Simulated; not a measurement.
## LiF (001) on Pt(100): work function and capacitance

Aim: how a film of LiF (001) changes the work function of Pt(100), and how thick it looks to a field.

Method: plane-wave DFT, PBE-D3(BJ), built-in PAW.

## Step 1: Starting point

The cell holds 4 atoms: 4 Pt. Its edges and angles: a = 2.850 Å, b = 2.850 Å, c = 23.751 Å, α = 90.0°, β = 90.0°, γ = 90.0°. Vacuum lies along c.

## Step 2: The bare metal

The metal alone, strained to the film's lattice, gives the work function from which the change is counted. The dipole correction removes the false field that a one-sided slab makes across the periodic vacuum, so each face gets a flat vacuum level of its own.

File input.yaml:

```yaml
crystal:
  lattice:
    - [2.84964033, 0.0, 0.0]
    - [0.0, 2.84964033, 0.0]
    - [0.0, 0.0, 23.7512486265]
  atoms:
    - { symbol: Pt, position: [0.5, 0.5, 0.3789274468] }
    - { symbol: Pt, position: [0.0, 0.0, 0.4596424823] }
    - { symbol: Pt, position: [0.5, 0.5, 0.5403575177] }
    - { symbol: Pt, position: [0.0, 0.0, 0.6210725532] }
kpoints:
  mp_grid: { grid: [12, 12, 1] }
hamiltonian:
  xc: pbe
  dispersion: d3bj
scf:
  occupations: { method: fermi_dirac, width: 0.1 }
  convergence: { dr2_threshold: 1.0e-09 }
efield:
  axis: 3
  dipole_correction: true
  ramp_position: 0.97
  ramp_width: 0.06
relax:
  f_tol: 0.005
  max_steps: 90
  constraints: [{ sites: [0, 1] }]
output:
  write_potential: true
  write_density: true
  volumetric_format: npy
```

Run with:

```
$ dft run input.yaml --threads 4 --pin off --max-ram 8192MiB --backend cpu --events-out ev --progress --plain --runs-dir out
```

Numbers of over 12 decimals in the logs are rounded to 6 here.

What it wrote:

```text
Engine: dft, x86_64-unknown-linux-gnu
Pseudopotentials: kind: paw
Pseudopotential: Pt, paw, valence charge 18, recommended cutoff 420 eV (normal), Pt.paw
Functional definition: PBE
  parameter kappa = 0.804
  parameter beta = 0.066725
  exchange = pbe_x(kappa = kappa, mu = beta*pi^2/3)
  correlation = pbe_c(beta = beta)
Crystal: 4 atoms, lattice volume = 192.871 Å³
Basis set: ecut = 420 eV, 3771 PW (Γ), exchange–correlation on 40×40×320 points (8 copies of the dense FFT grid, shifted against one another)
Bands: 44, of which v1, the nominal top of the filled ones, is band 36 counted from 1 (35 counted from 0)
Symmetry: 8 space group operations
k-points: 28 of 144
Non-local potential: Pt, projectors of the file, l = 0: 3, l = 1: 2, l = 2: 2, l = 3: 1
PAW form: soft (Blöchl's): semilocal exchange-correlation on the pseudo side does not see the compensation charge
PAW one-centre angular grid: Pt, 590 points (default); XC on 64 Gauss nodes
Initial density: superposition of atomic densities (neutral atoms: chi_scale 0, normalization atom), corrected by the library's trained network
Initial wavefunctions: pseudopotential atomic-orbital guess
Functional: x = pbe(κ = 0.804, μ = 0.219515), c = pbe(β = 0.066725)
SCF iter   1: F=—  HF=-50092.403615 eV  |F-HF|=—  |Δ(HF+E_count)|=         —  Δρ=7.29e-3  dr2=6.12e-1  ethr=1.77e-3  p=0.000 e·Å  D=9.69e-14 V/Å  ΔV_dip=-0.00 eV  dr2_dipole=9.30e-8  V_vac-E_F(+/−)=5.14/5.14 eV  ⟨swp⟩=8.4  Hψ=5546  notcnv=0  defer=7
efield: sawtooth ramp at fractional position 0.9700 (set: `efield.ramp_position`, or a place that a band, a saddle search or an elastic batch's reference lends), width 0.0600; the density the first Hamiltonian is built on has a dipole p = 0.000 e·Å; the dipole correction subtracts the counter field D = 9.69e-14 V/Å, which shifts the + side's vacuum level by -0.00 eV against the − side's; the planar-averaged density in the ramp window peaks in size at 7.5e-6 e/Å³
preconditioner: auto → LDOS  [metal: Δε(μ)=0.030 eV  Ē_g=7.141 eV  σ=0.100 eV  W_gap=0.07  n_scr=36 (ndim 8)  ℏωp=16.9 eV  f_vac=0.610  D(μ)=6.91/eV (n_scr^D=54)  β→1.0]
SCF iter   2: F=—  HF=-50092.387670 eV  |F-HF|=—  |Δ(HF+E_count)|=   1.59e-2  Δρ=5.00e-3  dr2=7.85e-2  ethr=8.51e-4  p=0.000 e·Å  D=1.83e-5 V/Å  ΔV_dip=-0.00 eV  dr2_dipole=1.15e-7  V_vac-E_F(+/−)=5.64/5.64 eV  ⟨swp⟩=2.3  Hψ=1734  notcnv=0  defer=28
SCF iter   3: F=—  HF=-50092.378937 eV  |F-HF|=—  |Δ(HF+E_count)|=   8.73e-3  Δρ=1.68e-3  dr2=4.80e-2  ethr=1.09e-4  p=0.000 e·Å  D=1.05e-6 V/Å  ΔV_dip=-0.00 eV  dr2_dipole=1.16e-8  V_vac-E_F(+/−)=5.53/5.53 eV  ⟨swp⟩=2.0  Hψ=1914  notcnv=0  defer=28
SCF iter   4: F=—  HF=-50092.376194 eV  |F-HF|=—  |Δ(HF+E_count)|=   2.74e-3  Δρ=5.55e-4  dr2=9.34e-4  ethr=6.67e-5  p=-0.000 e·Å  D=-1.31e-6 V/Å  ΔV_dip=0.00 eV  dr2_dipole=1.29e-11  V_vac-E_F(+/−)=5.62/5.62 eV  ⟨swp⟩=1.6  Hψ=1275  notcnv=0  defer=28
SCF iter   5: F=—  HF=-50092.376335 eV  |F-HF|=—  |Δ(HF+E_count)|=   1.42e-4  Δρ=1.88e-4  dr2=5.86e-5  ethr=1.30e-6  p=-0.000 e·Å  D=-1.29e-6 V/Å  ΔV_dip=0.00 eV  dr2_dipole=3.52e-10  V_vac-E_F(+/−)=5.61/5.61 eV  ⟨swp⟩=2.1  Hψ=1836  notcnv=0  defer=28
SCF iter   6: F=—  HF=-50092.376343 eV  |F-HF|=—  |Δ(HF+E_count)|=   7.92e-6  Δρ=4.52e-5  dr2=8.98e-6  ethr=8.14e-8  p=-0.000 e·Å  D=-3.55e-10 V/Å  ΔV_dip=0.00 eV  dr2_dipole=5.34e-11  V_vac-E_F(+/−)=5.61/5.61 eV  ⟨swp⟩=2.2  Hψ=1882  notcnv=0  defer=28
SCF iter   7: F=—  HF=-50092.376350 eV  |F-HF|=—  |Δ(HF+E_count)|=   6.62e-6  Δρ=1.57e-5  dr2=4.92e-7  ethr=1.25e-8  p=-0.000 e·Å  D=-1.62e-7 V/Å  ΔV_dip=0.00 eV  dr2_dipole=9.22e-12  V_vac-E_F(+/−)=5.60/5.60 eV  ⟨swp⟩=2.6  Hψ=1974  notcnv=0  defer=28
SCF iter   8: F=—  HF=-50092.376357 eV  |F-HF|=—  |Δ(HF+E_count)|=   7.45e-6  Δρ=4.94e-6  dr2=1.15e-7  ethr=6.83e-10  p=-0.000 e·Å  D=-1.56e-8 V/Å  ΔV_dip=0.00 eV  dr2_dipole=5.84e-13  V_vac-E_F(+/−)=5.60/5.60 eV  ⟨swp⟩=2.9  Hψ=2151  notcnv=0  defer=27
SCF iter   9: F=—  HF=-50092.376357 eV  |F-HF|=—  |Δ(HF+E_count)|=   3.00e-8  Δρ=9.89e-7  dr2=3.06e-9  ethr=1.60e-10  p=-0.000 e·Å  D=-1.79e-8 V/Å  ΔV_dip=0.00 eV  dr2_dipole=3.34e-14  V_vac-E_F(+/−)=5.60/5.60 eV  ⟨swp⟩=2.2  Hψ=1914  notcnv=0  defer=27
SCF iter  10: F=-50092.376357 eV  HF=-50092.376357 eV  |F-HF|=1.69e-9  |Δ(HF+E_count)|=   6.07e-9  Δρ=3.01e-7  dr2=2.57e-10  ethr=1.39e-12  p=-0.000 e·Å  D=-8.52e-10 V/Å  ΔV_dip=0.00 eV  dr2_dipole=2.58e-15  V_vac-E_F(+/−)=5.60/5.60 eV  ⟨swp⟩=9.3  Hψ=8152  notcnv=0
SCF 1 converged in 10 iterations: F = -50092.376357 eV  dr2 = 2.57e-10
  greatest PAW one-centre occupation: 1.000 electrons in one spin orbital (limit 2), on the Pt atom at site 1 (counted from 0), in its partial waves of l = 0
relax step   1: F+E_penalty+E_count = -50092.37635750 eV  Δ(F+E_penalty+E_count) = +0.000e0 eV  max|allowed force component| = 4.041e-1 eV/Å  Δτ_max = 0.0000 Å  (10 SCF iters, accepted)
Initial density: handed on by an earlier stage of this run
Initial wavefunctions: those handed on with the density
iter 1 solved again at ethr=2.06e-3 eV; its pass at ethr=3.10e-3 eV (dr2=1.48e0 eV) is discarded
SCF iter   1: F=—  HF=-50092.423328 eV  |F-HF|=—  |Δ(HF+E_count)|=         —  Δρ=1.33e-2  dr2=1.41e0  ethr=2.06e-3  p=-0.000 e·Å  D=-5.20e-8 V/Å  ΔV_dip=0.00 eV  dr2_dipole=3.70e-1  V_vac-E_F(+/−)=5.52/5.52 eV  ⟨swp⟩=1.1  Hψ=4800  notcnv=0  defer=21
efield: sawtooth ramp at fractional position 0.9700 (set: `efield.ramp_position`, or a place that a band, a saddle search or an elastic batch's reference lends), width 0.0600; the density the first Hamiltonian is built on has a dipole p = -0.000 e·Å; the dipole correction subtracts the counter field D = -5.20e-8 V/Å, which shifts the + side's vacuum level by +0.00 eV against the − side's; the planar-averaged density in the ramp window peaks in size at 2.3e-6 e/Å³
preconditioner: auto → LDOS  [metal: Δε(μ)=0.023 eV  Ē_g=7.423 eV  σ=0.100 eV  W_gap=0.06  n_scr=36 (ndim 8)  ℏωp=16.9 eV  f_vac=0.619  D(μ)=5.82/eV (n_scr^D=36)  β→1.0]
SCF iter   2: F=—  HF=-50092.399618 eV  |F-HF|=—  |Δ(HF+E_count)|=   2.37e-2  Δρ=5.21e-3  dr2=1.24e-1  ethr=1.96e-3  p=-0.009 e·Å  D=-8.07e-3 V/Å  ΔV_dip=0.19 eV  dr2_dipole=8.82e-3  V_vac-E_F(+/−)=5.76/5.57 eV  ⟨swp⟩=2.0  Hψ=1616  notcnv=0  defer=21
SCF iter   3: F=—  HF=-50092.385468 eV  |F-HF|=—  |Δ(HF+E_count)|=   1.41e-2  Δρ=3.15e-3  dr2=3.99e-2  ethr=1.72e-4  p=0.006 e·Å  D=6.07e-3 V/Å  ΔV_dip=-0.14 eV  dr2_dipole=2.36e-3  V_vac-E_F(+/−)=5.43/5.58 eV  ⟨swp⟩=3.1  Hψ=2367  notcnv=0  defer=26
[...]
SCF iter   7: F=—  HF=-50092.395696 eV  |F-HF|=—  |Δ(HF+E_count)|=   1.58e-6  Δρ=1.95e-5  dr2=3.11e-6  ethr=2.17e-8  p=0.000 e·Å  D=4.62e-4 V/Å  ΔV_dip=-0.01 eV  dr2_dipole=2.78e-11  V_vac-E_F(+/−)=5.58/5.59 eV  ⟨swp⟩=2.0  Hψ=1761  notcnv=0  defer=31
SCF iter   8: F=—  HF=-50092.395697 eV  |F-HF|=—  |Δ(HF+E_count)|=   9.86e-7  Δρ=6.84e-6  dr2=2.40e-7  ethr=4.31e-9  p=0.001 e·Å  D=4.74e-4 V/Å  ΔV_dip=-0.01 eV  dr2_dipole=7.90e-9  V_vac-E_F(+/−)=5.58/5.59 eV  ⟨swp⟩=1.8  Hψ=1470  notcnv=0  defer=31
SCF iter   9: F=—  HF=-50092.395697 eV  |F-HF|=—  |Δ(HF+E_count)|=   2.02e-7  Δρ=2.83e-6  dr2=4.25e-8  ethr=3.34e-10  p=0.000 e·Å  D=4.68e-4 V/Å  ΔV_dip=-0.01 eV  dr2_dipole=6.72e-12  V_vac-E_F(+/−)=5.58/5.59 eV  ⟨swp⟩=2.2  Hψ=1785  notcnv=0  defer=31
SCF iter  10: F=—  HF=-50092.395697 eV  |F-HF|=—  |Δ(HF+E_count)|=   5.93e-8  Δρ=1.25e-6  dr2=7.06e-9  ethr=5.89e-11  p=0.000 e·Å  D=4.69e-4 V/Å  ΔV_dip=-0.01 eV  dr2_dipole=3.39e-11  V_vac-E_F(+/−)=5.58/5.59 eV  ⟨swp⟩=1.6  Hψ=1310  notcnv=0  defer=31
SCF iter  11: F=-50092.395697 eV  HF=-50092.395697 eV  |F-HF|=2.91e-9  |Δ(HF+E_count)|=   1.34e-8  Δρ=2.83e-7  dr2=3.63e-10  ethr=1.39e-12  p=0.001 e·Å  D=4.69e-4 V/Å  ΔV_dip=-0.01 eV  dr2_dipole=1.98e-11  V_vac-E_F(+/−)=5.58/5.59 eV  ⟨swp⟩=7.6  Hψ=8291  notcnv=0
SCF 3 converged in 11 iterations: F = -50092.395697 eV  dr2 = 3.63e-10
relax step   3: F+E_penalty+E_count = -50092.39569704 eV  Δ(F+E_penalty+E_count) = -1.831e-2 eV  max|allowed force component| = 3.404e-2 eV/Å  Δτ_max = 0.0870 Å  (11 SCF iters, accepted)
SCF iter   1: F=—  HF=-50092.395841 eV  |F-HF|=—  |Δ(HF+E_count)|=         —  Δρ=3.93e-4  dr2=1.42e-3  ethr=1.12e-5  p=0.001 e·Å  D=4.69e-4 V/Å  ΔV_dip=-0.01 eV  dr2_dipole=3.89e-4  V_vac-E_F(+/−)=5.58/5.59 eV  ⟨swp⟩=2.0  Hψ=2389  notcnv=0  defer=31
efield: sawtooth ramp at fractional position 0.9700 (set: `efield.ramp_position`, or a place that a band, a saddle search or an elastic batch's reference lends), width 0.0600; the density the first Hamiltonian is built on has a dipole p = 0.001 e·Å; the dipole correction subtracts the counter field D = 4.69e-4 V/Å, which shifts the + side's vacuum level by -0.01 eV against the − side's; the planar-averaged density in the ramp window peaks in size at 1.0e-6 e/Å³
preconditioner: auto → LDOS  [metal: Δε(μ)=0.037 eV  Ē_g=7.380 eV  σ=0.100 eV  W_gap=0.09  n_scr=36 (ndim 8)  ℏωp=16.9 eV  f_vac=0.615  D(μ)=6.55/eV (n_scr^D=54)  β→1.0]
SCF iter   2: F=—  HF=-50092.395800 eV  |F-HF|=—  |Δ(HF+E_count)|=   4.12e-5  Δρ=1.50e-4  dr2=1.34e-4  ethr=1.97e-6  p=0.001 e·Å  D=6.78e-4 V/Å  ΔV_dip=-0.02 eV  dr2_dipole=1.98e-5  V_vac-E_F(+/−)=5.57/5.59 eV  ⟨swp⟩=1.9  Hψ=1651  notcnv=0  defer=31
SCF iter   3: F=—  HF=-50092.395794 eV  |F-HF|=—  |Δ(HF+E_count)|=   6.45e-6  Δρ=1.10e-4  dr2=4.97e-5  ethr=1.86e-7  p=0.000 e·Å  D=2.66e-4 V/Å  ΔV_dip=-0.01 eV  dr2_dipole=1.82e-6  V_vac-E_F(+/−)=5.58/5.59 eV  ⟨swp⟩=2.7  Hψ=2120  notcnv=0  defer=31
SCF iter   4: F=—  HF=-50092.395766 eV  |F-HF|=—  |Δ(HF+E_count)|=   2.75e-5  Δρ=1.56e-5  dr2=2.26e-6  ethr=6.90e-8  p=0.000 e·Å  D=4.41e-4 V/Å  ΔV_dip=-0.01 eV  dr2_dipole=4.44e-9  V_vac-E_F(+/−)=5.58/5.59 eV  ⟨swp⟩=2.1  Hψ=1822  notcnv=0  defer=31
SCF iter   5: F=—  HF=-50092.395779 eV  |F-HF|=—  |Δ(HF+E_count)|=   1.28e-5  Δρ=9.27e-6  dr2=5.72e-7  ethr=3.14e-9  p=0.000 e·Å  D=4.35e-4 V/Å  ΔV_dip=-0.01 eV  dr2_dipole=6.12e-10  V_vac-E_F(+/−)=5.58/5.59 eV  ⟨swp⟩=2.2  Hψ=1781  notcnv=0  defer=31
SCF iter   6: F=—  HF=-50092.395779 eV  |F-HF|=—  |Δ(HF+E_count)|=   2.02e-7  Δρ=3.14e-6  dr2=6.96e-8  ethr=7.94e-10  p=0.000 e·Å  D=4.36e-4 V/Å  ΔV_dip=-0.01 eV  dr2_dipole=5.04e-10  V_vac-E_F(+/−)=5.58/5.59 eV  ⟨swp⟩=1.1  Hψ=1225  notcnv=0  defer=31
SCF iter   7: F=—  HF=-50092.395779 eV  |F-HF|=—  |Δ(HF+E_count)|=   3.04e-8  Δρ=1.00e-6  dr2=5.98e-9  ethr=9.67e-11  p=0.000 e·Å  D=4.35e-4 V/Å  ΔV_dip=-0.01 eV  dr2_dipole=9.11e-11  V_vac-E_F(+/−)=5.58/5.59 eV  ⟨swp⟩=1.5  Hψ=1287  notcnv=0  defer=31
SCF iter   8: F=-50092.395779 eV  HF=-50092.395779 eV  |F-HF|=4.81e-9  |Δ(HF+E_count)|=   1.53e-8  Δρ=3.55e-7  dr2=4.28e-10  ethr=1.39e-12  p=0.000 e·Å  D=4.36e-4 V/Å  ΔV_dip=-0.01 eV  dr2_dipole=5.16e-12  V_vac-E_F(+/−)=5.58/5.59 eV  ⟨swp⟩=9.2  Hψ=7898  notcnv=0
SCF 4 converged in 8 iterations: F = -50092.395779 eV  dr2 = 4.28e-10
relax step   4: F+E_penalty+E_count = -50092.39577916 eV  Δ(F+E_penalty+E_count) = -8.212e-5 eV  max|allowed force component| = 2.780e-3 eV/Å  Δτ_max = 0.0063 Å  (8 SCF iters, accepted)
NSCF: frozen V_eff on 28 k-points
the band table was solved once a step of the walk had ended and its energy, with any forces and stress, was formed, with the checks that follow a solve (6496 applications of the Hamiltonian). They found nothing against the state; the energy, forces and stress were not computed again (output.eigenvalues in the input reference)
WARN: The output density's exchange-correlation potential varies sharply where the density is thin. Do not read a vacuum level from v_tot or v_xc, or from such a field of the output density. On a cell that repeats whose density bears no net charge and no dipole along the vacuum's axis use v_es (v_loc + v_h of the components); under efield.dipole_correction with no amplitude use v_es + v_field, which holds any externa [...]
SCF converged after 8 iterations
Free energy (F): -50092.395779 eV
Harris-Foulkes:  -50092.395779 eV  (|F-HF|=4.81e-9)
Internal energy: -50092.183737 eV  (E = F + TS)
E sigma→0 (E₀):  -50092.289758 eV
Entropy (-TS):   -0.212043 eV (-53.011 meV/atom)
Fermi energy:    3.440456 eV
Dipole field:    D = 0.000433 V/Å  (p = 0.000461 e·Å, saw-weighted, corrected)
Work function:   Φ+ = 5.5778 eV   Φ− = 5.5881 eV
Levels:          The Fermi level and band energies are counted from a zero that moves with the ramp; work functions are not
--- Per-component energies (eV) ---
  E_band       = -1916.304894
  E_kinetic    = 2545.487689
  E_local      = -114464.910721  (includes V_loc(G=0)·N_el)
  E_nonlocal   = 801.302227
  E_hartree    = 55781.076663
  E_xc         = -1043.122799
  E_vxc        = -1205.744954  (∫ρ·V_xc dr)
  E_paw        = -37816.397685  (= ΣΔE_a)
  E_vpaw       = -1154.592134  (= ΣTr[D̂ρ^β])
  E_aug_tail   = 0.000815  (compensation charges beyond the density's cutoff)
  E_efield     = 0.000000  (sawtooth field / dipole correction)
  E_vefield    = 0.001137  (∫n·V_field dr)
  E_ewald      = 44106.499492
  E_disp       = -2.119417  (pairwise vdW)
  E_smearing   = -0.212043  (= −TS)
  E_closure    = -0.000000  (closes the sum)
  Σ components = -50092.395779   (vs F -50092.395779, Δ=0.00e0)
--- Forces (eV/Å), atoms counted from 1 ---
  atom   1  Pt    -0.00000000     0.00000000     0.38346685
  atom   2  Pt     0.00000000     0.00000000    -0.38177383
  atom   3  Pt    -0.00000000     0.00000000     0.00108852
  atom   4  Pt     0.00000000     0.00000000    -0.00277979
  max |Σ_I F_I| component: 1.75e-6 eV/Å
--- Band table (eV; the first three rows and the last of 28) ---
  k-point 0: bands = [... 32 lower, 2.4402, 2.6528, 2.6528, 3.2362, 3.5092, 3.6726, 3.6726, 4.0370, ... 4 higher]
  k-point 1: bands = [... 32 lower, 2.0936, 2.3238, 2.8881, 3.0847, 3.2527, 3.4304, 3.7373, 4.5107, ... 4 higher]
  k-point 2: bands = [... 32 lower, 2.0795, 2.1581, 2.8532, 2.8874, 3.0831, 3.4285, 3.7587, 5.3761, ... 4 higher]
  k-point 27: bands = [... 32 lower, 3.5472, 3.5999, 4.1583, 4.2476, 6.4420, 6.4420, 9.5173, 9.5173, ... 4 higher]
--- Relaxed structure (4 steps of the walk, 4 accepted, 0 SCFs on fresh bases) ---
  F+E_penalty+E_count = -50092.39577916 eV   max|allowed force component| = 2.780e-3 eV/Å
  atoms:
    - { symbol: Pt, position: [0.5, 0.5, 0.378927] }
    - { symbol: Pt, position: [0.0, 0.0, 0.459642] }
    - { symbol: Pt, position: [0.5, 0.5, 0.538480] }
    - { symbol: Pt, position: [0, 0.0, 0.616802] }
```

Elapsed: 50 s, on 4 threads of AMD EPYC (Zen 3), shared host; peak memory 0.58 GiB.

Step by step:

```tsv
step	energy less that of the first step (eV)	largest force component (eV/Å)
1	0.0000	0.4041
2	-0.0010	0.4736
3	-0.0193	0.0340
4	-0.0194	0.0028
```

The run keeps the 8 symmetry operations that it works with, so distortions that break them were not tested.

The atoms that moved most (Å):

```tsv
atom	dx	dy	dz	length
Pt4	0.000	0.000	-0.101	0.101
Pt3	0.000	0.000	-0.045	0.045
```

The relaxed structure:

```xyz
4
Lattice="2.8496 0.0000 0.0000 0.0000 2.8496 0.0000 0.0000 0.0000 23.7512" Properties=species:S:1:pos:R:3
Pt    1.4248    1.4248    9.0000
Pt    0.0000    0.0000   10.9171
Pt    1.4248    1.4248   12.7896
Pt    0.0000    0.0000   14.6498
```

This step gave:

- energy at zero smearing: -50092.2898 eV
- work function, upper face: 5.578 eV
- dipole along the normal: 4.61e-4 e·Å

Running mean over 1.917 and then 2.015 Å of the planar mean; the ramp of the sawtooth is left out. Table of electron's electrostatic potential energy less the Fermi level by z:

```tsv
z (Å)	electron's electrostatic potential energy less the Fermi level (eV)
3	5.59
4	5.59
5	5.58
6	5.47
7	3.79
8	-2.67
9	-9.35
10	-11.4
11	-11.8
12	-12.1
13	-12.1
14	-11.6
15	-7.64
16	-0.0491
17	4.83
18	5.53
19	5.58
20	5.58
```

The relaxation took 4 steps and lowered the energy by 0.019 eV; the largest force on the free atoms ends at 0.0028 eV/Å.

The work function of the upper face is 5.58 eV.

[end of part 1 of 7]

[Logs are printed without paths, hosts, clocks, repeated set-up lines and the standing remarks that a program may print on its own settings, such as how far it seeks lower states.]

[Hosts, paths, dates, database ids (printed as entryN), source tags and the programs' standing remarks are cut or masked in the printed files.]

[Maps of the electrostatic potential energy from the program leave out the sawtooth potential of an applied field or a dipole correction, so their vacuum need not be flat; planar profiles and work functions include it.]
